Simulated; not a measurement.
Records of electronic-structure calculations.

```cif
data_inh
_symmetry_space_group_name_H-M 'F-43m'
_symmetry_Int_Tables_number 216
_cell_length_a 5.0836
_cell_length_b 5.0836
_cell_length_c 5.0836
_cell_angle_alpha 90.000
_cell_angle_beta 90.000
_cell_angle_gamma 90.000
_cell_volume 131.38
loop_
_atom_site_label
_atom_site_type_symbol
_atom_site_symmetry_multiplicity
_atom_site_Wyckoff_symbol
_atom_site_fract_x
_atom_site_fract_y
_atom_site_fract_z
_atom_site_occupancy
In1 In 4 a 0.00000 0.00000 0.00000 1
H1 H 4 d 0.25000 0.25000 0.75000 1
_calc_subject 'InH (model cell, started as zinc blende): relaxing the cell for a phonon run'
_calc_method 'DFT PBEsol, scalar-relativistic, plane waves, PAW'
_calc_program 'unnamed code'
_calc_settings_of_one_run 'cutoff 420 eV, 12×12×12 k-mesh, Methfessel-Paxton occupations, smearing width 0.15 eV'
_calc_cost '4 runs, 24 s in all on 4 threads of Arm Neoverse N1, shared host (the runs of this entry)'
_calc_notes 'The structure was built from a prototype and need not be the compound’s stable phase. The starting cell was built on a prototype and not taken from a measurement, so the phase need not exist.'
_calc_space_group_after_relaxation_within_0p01_a 'F-43m'
_calc_lattice_constant_a '5.084 Å'
_calc_lattice_constant_b '5.084 Å'
_calc_lattice_constant_c '5.084 Å'
_calc_volume_per_atom '16.4 Å³'
```

[Logs are printed without paths, hosts, clocks, repeated set-up lines and the standing remarks that a program may print on its own settings, such as how far it seeks lower states.]

[Hosts, paths, dates, database ids (printed as entryN), source tags and the programs' standing remarks are cut or masked in the printed files.]
